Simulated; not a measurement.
# Simulated STM of 1T-NbSTe, 2 layers, AA, part 3 of 4

Aim: Tersoff-Hamann images and vacuum spectra of 1T-NbSTe, 2 layers, AA.

Plane-wave DFT, PBE-D4, built-in PAW (the session's first sound run).

So far. Step 2 (Relaxation): The lattice constant a goes from 3.724 to 3.489 Å.

**3. Images and spectra (continued)**

Level of this step: plane-wave DFT, PBE-D4, built-in PAW; Tersoff-Hamann images.

Band density in the ca plane at fractional y = 0.000, with atoms of Nb within 0.2 Å of it.

Ten even steps from '0' (0.00 Å⁻³) to '9' (0.23 Å⁻³), each cell a mean:
```
00000000000000012479998420000000013588974100
00000000000000112346874210000001123457742100
00000000000001223322321110000012233322221110
00000000000011233221111111000122333211111110
00000000000012333211111111000123332211111111
00000000000001233222211110000012333221111110
00000000000001122334542110000001223344432100
00000000000000012367996310000000113578863100
00000000000000002499999520000000013698874200
```
Columns run along c (16.0 Å, from fractional 0.12 to 0.72 of the cell), rows up along a (3.5 Å). Atoms in or near the plane, at fractional coordinates: Nb at (0.39, 0.00), Nb at (0.63, 0.00).

Band density in the ca plane at fractional y = 0.000, with atoms of Nb within 0.2 Å of it.

Values in Å⁻³, 5 rows by 16 columns, each cell a mean:
```
0.00 0.00 0.00 0.00 0.00 0.01 0.02 0.07 0.20 0.27 0.08 0.01 0.01 0.05 0.14 0.25
0.00 0.00 0.00 0.00 0.00 0.01 0.07 0.12 0.11 0.09 0.06 0.02 0.05 0.10 0.11 0.08
0.00 0.00 0.00 0.00 0.00 0.02 0.10 0.13 0.09 0.05 0.06 0.03 0.07 0.13 0.10 0.05
0.00 0.00 0.00 0.00 0.00 0.01 0.06 0.11 0.13 0.13 0.06 0.02 0.04 0.09 0.12 0.12
0.00 0.00 0.00 0.00 0.00 0.00 0.02 0.07 0.23 0.30 0.09 0.01 0.01 0.04 0.14 0.27
```
Columns run along c (16.0 Å, from fractional 0.06 to 0.66 of the cell), rows up along a (3.5 Å). Atoms in or near the plane, at fractional coordinates: Nb at (0.39, 0.00), Nb at (0.63, 0.00).

By hand: a state at energy E under a flat barrier decays with κ = 0.512 √(barrier in eV) Å⁻¹. For the window at +0.8 V the mean barrier is 5.23 − (+0.40) = 4.83 eV, so κ = 1.13 Å⁻¹ for states at the zone centre; the fit gives 1.18 Å⁻¹. It is larger, as for states with momentum along the surface, which decay faster.

Over the biases and setpoints the corrugation runs from 0.068 to 0.95 Å.

**4. Another functional: hamiltonian.xc = "r2scan"**

This step: plane-wave DFT, r2SCAN, built-in PAW; Tersoff-Hamann images, but for the change named below.

The geometry is kept and the functional is r2SCAN; other changes against the main runs: but for the change named below files, cutoff 420 → 500 and no dispersion term, which doesn't act on the electrons.

The input, input.yaml:

```yaml
crystal:
  lattice:
    - [3.4894424471, 0.0, 0.0]
    - [-1.7447212235, 3.0219458042, 0.0]
    - [0.0, 0.0, 26.6669422928]
  atoms:
    - { symbol: Te, position: [0.6666666667, 0.3333333333, 0.3187467054] }
    - { symbol: Nb, position: [0.0, 0.0, 0.3923230922] }
    - { symbol: S, position: [0.3333333333, 0.6666666667, 0.4457440253] }
    - { symbol: Te, position: [0.6666666667, 0.3333333333, 0.5544151312] }
    - { symbol: Nb, position: [0.0, 0.0, 0.6278675721] }
    - { symbol: S, position: [0.3333333333, 0.6666666667, 0.6812532946] }
kpoints:
  mp_grid: { grid: [18, 18, 1] }
hamiltonian:
  xc: r2scan
scf:
  occupations: { method: fermi_dirac, width: 0.05 }
  convergence: { dr2_threshold: 1.0e-09 }
  n_extra_bands: 13
efield:
  axis: 3
  dipole_correction: true
  ramp_position: 0.97
  ramp_width: 0.06
output:
  band_densities: [{ e_range: [-2.0, 0] }, { e_range: [0, 2.0] }]
  write_potential: true
  write_density: true
  volumetric_format: npy
```

Command:

```sh
dft run input.yaml --threads 4 --pin off --max-ram 6144MiB --backend cpu --events-out ev --progress --plain --runs-dir out
```

Numbers of over 12 decimals in the logs are rounded to 6 here.

Output:

```text
[...]
Crystal: 6 atoms, lattice volume = 281.200 Å³
Basis set: ecut = 500 eV, 7117 PW (Γ), exchange–correlation on 108×108×800 points (64 copies of the dense FFT grid, shifted against one another)
Bands: 48, of which v1, the nominal top of the filled ones, is band 35 counted from 1 (34 counted from 0)
Symmetry: 6 space group operations
[...]
k-points: 37 of 324 (time reversal used)
[...]
SCF iter   1: F=—  HF=-24933.472761 eV  |F-HF|=—  |Δ(HF+E_count)|=         —  Δρ=1.19e-2  dr2=1.11e1  dr2_τ=8.52e-2  ethr=1.77e-3  p=-0.112 e·Å  D=-7.20e-2 V/Å  ΔV_dip=1.92 eV  dr2_dipole=5.53e0  V_vac-E_F(+/−)=5.71/3.79 eV  ⟨swp⟩=8.3  Hψ=8276  notcnv=0  defer=79
[...]
SCF iter  14: F=-24933.294546 eV  HF=-24933.294546 eV  |F-HF|=1.30e-9  |Δ(HF+E_count)|=   3.61e-9  Δρ=1.47e-7  dr2=9.09e-10  dr2_τ=4.42e-12  ethr=1.00e-12  p=-0.052 e·Å  D=-3.33e-2 V/Å  ΔV_dip=0.89 eV  dr2_dipole=4.39e-10  V_vac-E_F(+/−)=5.33/4.44 eV  ⟨swp⟩=3.5  Hψ=4566  notcnv=0
SCF 1 converged in 14 iterations: F = -24933.294546 eV  dr2 = 9.09e-10
[...]
SCF converged after 14 iterations
an eigenvalue changed by more than its tolerance at an iteration that met the thresholds in force, so the SCF went on 2 times, its first undamped step at iteration 12: the last check found none over its tolerance
Free energy (F): -24933.294546 eV
[...]
Internal energy: -24933.253837 eV  (E = F + TS)
E sigma→0 (E₀):  -24933.274192 eV
Entropy (-TS):   -0.040709 eV (-6.785 meV/atom)
Fermi energy:    2.946696 eV
Dipole field:    D = -0.033347 V/Å  (p = -0.051821 e·Å, saw-weighted, corrected)
Work function:   Φ+ = 5.3258 eV   Φ− = 4.4366 eV
[...]
--- Band table (eV; the first three rows and the last of 37) ---
  k-point 0: bands = [... 31 lower, 2.9205, 2.9442, 2.9442, 3.2358, 3.6046, 3.6046, 3.7361, 3.7501, ... 9 higher]
  k-point 1: bands = [... 31 lower, 2.6713, 2.7409, 2.7847, 3.1396, 3.3383, 3.7881, 3.8908, 3.9054, ... 9 higher]
  k-point 2: bands = [... 31 lower, 1.9990, 2.4350, 2.5059, 3.0461, 3.1804, 4.0302, 4.0796, 4.1839, ... 9 higher]
  k-point 36: bands = [... 31 lower, -0.4094, -0.1605, -0.0771, 3.7091, 3.9505, 4.1506, 4.2304, 4.2367, ... 9 higher]
--- Band densities, each state counted as filled ---
  window                                       electrons  max residual (eV)  cut levels
  e_range: [-2, 0]                              5.395062             2.1e-6           0
  e_range: [0, 2]                               8.444444             4.9e-4           0
```

It took 36 s on 4 threads of Arm Neoverse V2, shared host; peak memory 1.5 GiB.

Numbers from this step:

```
energy at zero smearing        : -24933.2742 eV
work function, upper face      : 5.326 eV
work function, lower face      : 4.437 eV
dipole along the normal        : -0.05182 e·Å
decay constant at -2 V         : 1.399 Å⁻¹
decay constant at +2 V         : 1.126 Å⁻¹
step between the vacuum levels : 0.8893 eV
```

Tip height over the top atom over a1 and a2. Constant current at the density 1.732e-04 e/Å^3, sample bias -2 V.

Values in Å, 12 rows by 16 columns, each cell a mean:
```
2.04 2.15 2.28 2.41 2.50 2.57 2.61 2.63 2.62 2.60 2.54 2.47 2.36 2.23 2.10 2.01
2.20 2.33 2.45 2.55 2.62 2.67 2.69 2.70 2.68 2.64 2.57 2.48 2.37 2.23 2.13 2.10
2.36 2.47 2.57 2.65 2.70 2.73 2.74 2.73 2.70 2.65 2.57 2.47 2.35 2.24 2.19 2.24
2.48 2.57 2.65 2.71 2.75 2.76 2.76 2.73 2.69 2.63 2.54 2.44 2.33 2.26 2.28 2.36
2.55 2.63 2.69 2.73 2.75 2.76 2.74 2.70 2.65 2.57 2.48 2.38 2.31 2.30 2.36 2.45
2.58 2.64 2.69 2.72 2.72 2.71 2.69 2.64 2.58 2.49 2.40 2.33 2.30 2.33 2.41 2.49
2.57 2.61 2.65 2.66 2.66 2.64 2.60 2.54 2.48 2.40 2.33 2.29 2.29 2.35 2.42 2.50
2.51 2.55 2.56 2.57 2.55 2.53 2.48 2.42 2.37 2.31 2.27 2.27 2.29 2.35 2.40 2.46
2.41 2.42 2.43 2.42 2.41 2.38 2.35 2.32 2.30 2.28 2.28 2.28 2.29 2.32 2.35 2.38
2.26 2.26 2.26 2.26 2.27 2.28 2.29 2.31 2.33 2.34 2.33 2.32 2.30 2.28 2.26 2.26
2.09 2.09 2.12 2.17 2.23 2.30 2.36 2.40 2.43 2.43 2.41 2.37 2.32 2.24 2.18 2.12
1.98 2.03 2.12 2.24 2.34 2.43 2.49 2.52 2.53 2.52 2.49 2.43 2.34 2.23 2.12 2.02
```
Columns: a1 from 0 to 0.963; rows upwards: a2 from 0 to 0.963.

Tip height over the top atom over a1 and a2. Constant current at the density 5.536e-04 e/Å^3, sample bias +2 V.

Ten even steps from '_' (2.18 Å) to '@' (2.72 Å):
```
____..::::--==++++****##########****++++==--::::..____
__..::::--==++****################****++==--::::..____
..::::--==++**######%%%%%%%%%%######**++==--::::..____
::::--==++**####%%%%%%%%%%%%%%%%####**++==--::::......
::--==++**####%%%%@@@@@@@@@@%%%%####**++==--::::....::
--==++**####%%%%@@@@@@@@@@@@%%%%####**++==--::::::::::
==++**####%%%%@@@@@@@@@@@@@@%%%%####**++==--::::::::--
++++**##%%%%@@@@@@@@@@@@@@@@%%%%##**++++==--::::::--==
++**####%%@@@@@@@@@@@@@@@@@@%%####**++====--::::--====
****##%%%%@@@@@@@@@@@@@@@@%%%%##****++==----------==++
**####%%%%@@@@@@@@@@@@@@%%%%####**++====--------====++
**####%%%%@@@@@@@@@@@@%%%%####**++++==----------==++++
**####%%%%@@@@@@@@@@%%%%####****++==------------==++**
**####%%%%%%%%%%%%%%%%####****++====----::----====++**
**######%%%%%%%%%%######****++====----::::----====++**
****################****++++====----::::::----====++++
******##########******++++====----::::::::----====++++
++++************++++++====------::::::::::------====++
++++++++++++++++++======------::::::::::::------======
====================--------::::::::::::::--------====
------------------------------------------------------
::::::::::::::::::::--------------------------::::::::
::::::::::::::::::::--------========--------::::::::::
............::::::----==================----::::::....
________....::::--======++++++++++++======--::::....__
________..::::--====++++++******++++++====--::::..____
______..::::--==++++****************++++==--::::..____
```
Columns: a1 from 0 to 0.963; rows upwards: a2 from 0 to 0.963.

The work function comes to 5.33 eV, +0.10 eV from the first level.

**5. Another functional: hamiltonian.xc = "rpbe"**

This step: plane-wave DFT, RPBE, built-in PAW; Tersoff-Hamann images, but for the change named below.

The geometry is kept and the functional is RPBE; other changes against the main runs: but for the change named below files and no dispersion term, which doesn't act on the electrons.

input.yaml: that of step 4 with these lines changed.

```diff
@@ -15,3 +15,3 @@
 hamiltonian:
-  xc: r2scan
+  xc: rpbe
 scf:
```

Output:

```text
[...]
Crystal: 6 atoms, lattice volume = 281.200 Å³
Basis set: ecut = 420 eV, 5459 PW (Γ)
Bands: 48, of which v1, the nominal top of the filled ones, is band 35 counted from 1 (34 counted from 0)
Symmetry: 6 space group operations
[...]
k-points: 37 of 324 (time reversal used)
[...]
SCF iter   1: F=—  HF=-24911.359792 eV  |F-HF|=—  |Δ(HF+E_count)|=         —  Δρ=1.09e-2  dr2=1.14e1  ethr=1.77e-3  p=-0.112 e·Å  D=-7.20e-2 V/Å  ΔV_dip=1.92 eV  dr2_dipole=5.67e0  V_vac-E_F(+/−)=5.72/3.80 eV  ⟨swp⟩=8.5  Hψ=8226  notcnv=0  defer=68
[...]
SCF iter  10: F=-24911.162775 eV  HF=-24911.162775 eV  |F-HF|=3.17e-10  |Δ(HF+E_count)|=  3.27e-10  Δρ=1.95e-7  dr2=3.72e-10  ethr=1.43e-12  p=-0.052 e·Å  D=-3.37e-2 V/Å  ΔV_dip=0.90 eV  dr2_dipole=4.82e-11  V_vac-E_F(+/−)=5.14/4.24 eV  ⟨swp⟩=13.5  Hψ=7273  notcnv=0
SCF 1 converged in 10 iterations: F = -24911.162775 eV  dr2 = 3.72e-10
[...]
SCF converged after 10 iterations
Free energy (F): -24911.162775 eV
[...]
Internal energy: -24911.120354 eV  (E = F + TS)
E sigma→0 (E₀):  -24911.141565 eV
Entropy (-TS):   -0.042421 eV (-7.070 meV/atom)
Fermi energy:    3.095764 eV
Dipole field:    D = -0.033665 V/Å  (p = -0.052315 e·Å, saw-weighted, corrected)
Work function:   Φ+ = 5.1408 eV   Φ− = 4.2431 eV
[...]
--- Band table (eV; the first three rows and the last of 37) ---
  k-point 0: bands = [... 31 lower, 3.0940, 3.1102, 3.1102, 3.3485, 3.8156, 3.8156, 3.8304, 3.9583, ... 9 higher]
  k-point 1: bands = [... 31 lower, 2.8666, 2.9357, 2.9727, 3.2731, 3.4886, 3.9745, 4.0494, 4.0933, ... 9 higher]
  k-point 2: bands = [... 31 lower, 2.2358, 2.6569, 2.7208, 3.1885, 3.3238, 4.1407, 4.2368, 4.3434, ... 9 higher]
  k-point 36: bands = [... 31 lower, -0.0045, 0.2244, 0.2979, 3.7881, 4.0603, 4.2304, 4.2932, 4.3428, ... 9 higher]
--- Band densities, each state counted as filled ---
  window                                       electrons  max residual (eV)  cut levels
  e_range: [-2, 0]                              5.907407             5.4e-6           0
  e_range: [0, 2]                               9.123457             4.9e-4           0
```

Wall time 13 s (4 threads); peak memory 0.93 GiB.

Numbers from this step:

- energy at zero smearing: -24911.1416 eV
- work function, upper face: 5.141 eV
- work function, lower face: 4.243 eV
- dipole along the normal: -0.05232 e·Å
- decay constant at -2 V: 1.353 Å⁻¹
- decay constant at +2 V: 1.084 Å⁻¹
- step between the vacuum levels: 0.8977 eV

Tip height over the top atom over a1 and a2. Constant current at the density 2.401e-04 e/Å^3, sample bias -2 V.

Ten even steps from '0' (1.92 Å) to '9' (2.78 Å):
```
002345667778877766543200
123456778888888776543210
234567788899888776543211
345677889999988776543212
456778899999988776543223
567788999999988776543334
567889999999988765443344
678899999999988765443445
678899999999887665444456
778999999999877654444456
788999999998876654444566
788899999888766544344566
778888888877665443344566
778888888776654433344566
677777777666544333344566
667777766655443333344556
566666655544433333344455
555555544444333333344444
444444444444444444444444
333333333444444444443333
222222334445555554443322
101112344556666655443211
000123445666666665443210
001234556677777665543210
```
Columns: a1 from 0 to 0.958; rows upwards: a2 from 0 to 0.958.

Tip height over the top atom over a1 and a2. Constant current at the density 7.588e-04 e/Å^3, sample bias +2 V.

Ten even steps from '_' (2.13 Å) to '@' (2.74 Å):
```
____..::--==++****############****++==--::..____
__..::--==++**####%%%%%%%%%%####**++==--::..____
..::--==++**####%%%%%%%%%%%%####**++==--::......
::--==++**##%%%%%%@@@@@@%%%%%%##**++==--::::..::
--==++**##%%%%@@@@@@@@@@@@%%%%##**++==--::::::::
==++**##%%%%@@@@@@@@@@@@@@%%%%##**++==--::::::--
++**####%%@@@@@@@@@@@@@@@@%%####**++==--------==
++**##%%%%@@@@@@@@@@@@@@%%%%##**++====------====
**##%%%%@@@@@@@@@@@@@@@@%%%%##**++==--------==++
**##%%%%@@@@@@@@@@@@@@%%%%##**++====------====++
**##%%%%@@@@@@@@@@@@%%%%##****++==--------==++**
####%%%%%%@@@@@@%%%%%%####**++==----------==++**
**##%%%%%%%%%%%%%%%%##****++==------------==++**
**######%%%%%%######****++====--::::::--====++**
****############****++++==----::::::::----==++++
++**************++++====----::::::::::----====++
++++++++++++++++======------::::::::------======
==================----------::::::----------====
------------------------------------------------
::::::::::::::--------------==--------------::::
........::::::------================------::::::
______....::::--======++++++++++======--::::....
______..::::--====++++********++++====--::::..__
______..::--==++++******##******++++==--::..____
```
Columns: a1 from 0 to 0.958; rows upwards: a2 from 0 to 0.958.

The work function comes to 5.14 eV, -0.09 eV from the first level.

**6. Varying the input**

This step: plane-wave DFT, PBE-D4, built-in PAW; Tersoff-Hamann images.

A run with a changed input: it repeats the earlier run that gave the images with kpoints.mp_grid.grid from [18, 18, 1] to [5, 5, 1]; its output block differs too.

input.yaml: that of step 5 with these lines changed.

```diff
@@ -13,5 +13,6 @@
 kpoints:
-  mp_grid: { grid: [18, 18, 1] }
+  mp_grid: { grid: [5, 5, 1] }
 hamiltonian:
-  xc: rpbe
+  xc: pbe
+  dispersion: d4
 scf:
```

Output:

```text
[...]
Crystal: 6 atoms, lattice volume = 281.200 Å³
Basis set: ecut = 420 eV, 5459 PW (Γ)
Bands: 48, of which v1, the nominal top of the filled ones, is band 35 counted from 1 (34 counted from 0)
Symmetry: 6 space group operations
[...]
k-points: 5 of 25 (time reversal used)
[...]
SCF iter   1: F=—  HF=-24875.142116 eV  |F-HF|=—  |Δ(HF+E_count)|=         —  Δρ=1.21e-2  dr2=1.31e1  ethr=1.77e-3  p=-0.112 e·Å  D=-7.20e-2 V/Å  ΔV_dip=1.92 eV  dr2_dipole=6.41e0  V_vac-E_F(+/−)=5.89/3.97 eV  ⟨swp⟩=8.8  Hψ=1136  notcnv=0  defer=13
[...]
SCF iter  13: F=-24874.897182 eV  HF=-24874.897182 eV  |F-HF|=2.66e-10  |Δ(HF+E_count)|=   1.90e-9  Δρ=2.76e-7  dr2=4.33e-10  ethr=1.43e-12  p=-0.055 e·Å  D=-3.57e-2 V/Å  ΔV_dip=0.95 eV  dr2_dipole=4.10e-14  V_vac-E_F(+/−)=5.28/4.33 eV  ⟨swp⟩=13.8  Hψ=1043  notcnv=0
SCF 1 converged in 13 iterations: F = -24874.897182 eV  dr2 = 4.33e-10
[...]
SCF converged after 13 iterations
Free energy (F): -24874.897182 eV
[...]
Internal energy: -24874.831547 eV  (E = F + TS)
E sigma→0 (E₀):  -24874.864364 eV
Entropy (-TS):   -0.065635 eV (-10.939 meV/atom)
Fermi energy:    2.989331 eV
Dipole field:    D = -0.035668 V/Å  (p = -0.055429 e·Å, saw-weighted, corrected)
Work function:   Φ+ = 5.2835 eV   Φ− = 4.3323 eV
[...]
--- Band table (eV; the first three rows and the last of 5) ---
  k-point 0: bands = [... 31 lower, 2.9994, 3.0190, 3.0190, 3.2651, 3.7144, 3.7144, 3.7493, 3.8605, ... 9 higher]
  k-point 1: bands = [... 31 lower, 1.4184, 2.2005, 2.2863, 2.8283, 2.9391, 3.9572, 4.4043, 4.4115, ... 9 higher]
  k-point 2: bands = [... 31 lower, 0.8056, 2.0131, 2.1635, 2.1871, 2.3193, 4.6135, 4.6637, 4.7256, ... 9 higher]
  k-point 4: bands = [... 31 lower, 0.1213, 0.4302, 0.5971, 3.0757, 3.4522, 4.3232, 4.5429, 4.7062, ... 9 higher]
--- Band densities, each state counted as filled ---
  window                                       electrons  max residual (eV)  cut levels
  e_range: [-2, 0]                              5.840000             5.3e-6           0
  e_range: [0, 2]                               9.440000             1.2e-4           0
```

Elapsed: 2.3 s, on 4 threads; peak memory 0.61 GiB.

| quantity | this run | earlier run | difference |
| --- | --- | --- | --- |
| work function, upper face (eV) | 5.283 | 5.227 | 0.057 |
| work function, lower face (eV) | 4.332 | 4.357 | -0.024 |
| dipole along the normal (e·Å) | -0.05543 | -0.05070 | -0.0047 |
| decay constant at -2 V (Å⁻¹) | 1.312 | 1.365 | -0.053 |
| corrugation at -2 V, setpoint from 2.5 Å (Å) | 0.8172 | 0.8323 | -0.015 |
| decay constant at +2 V (Å⁻¹) | 1.126 | 1.098 | 0.028 |
| corrugation at +2 V, setpoint from 2.5 Å (Å) | 0.6401 | 0.5929 | 0.047 |

What moves beyond 0.01 in its unit (for the dipole 0.5 % and 5e-5 e·Å, for corrugations under 0.1 Å a tenth of their size): dipole along the normal (-0.00473 e·Å), work function, upper face (+0.0567 eV), decay constant at -2 V (-0.0525 Å⁻¹), corrugation at +2 V, setpoint from 2.5 Å (+0.0472 Å) and decay constant at +2 V (+0.0281 Å⁻¹), among others.

The change shows in the results, which are not taken further.

(Continued in part 4 of 4.)

[Logs are printed without paths, hosts, clocks, repeated set-up lines and the standing remarks that a program may print on its own settings, such as how far it seeks lower states.]

[Hosts, paths, dates, database ids (printed as entryN), source tags and the programs' standing remarks are cut or masked in the printed files.]
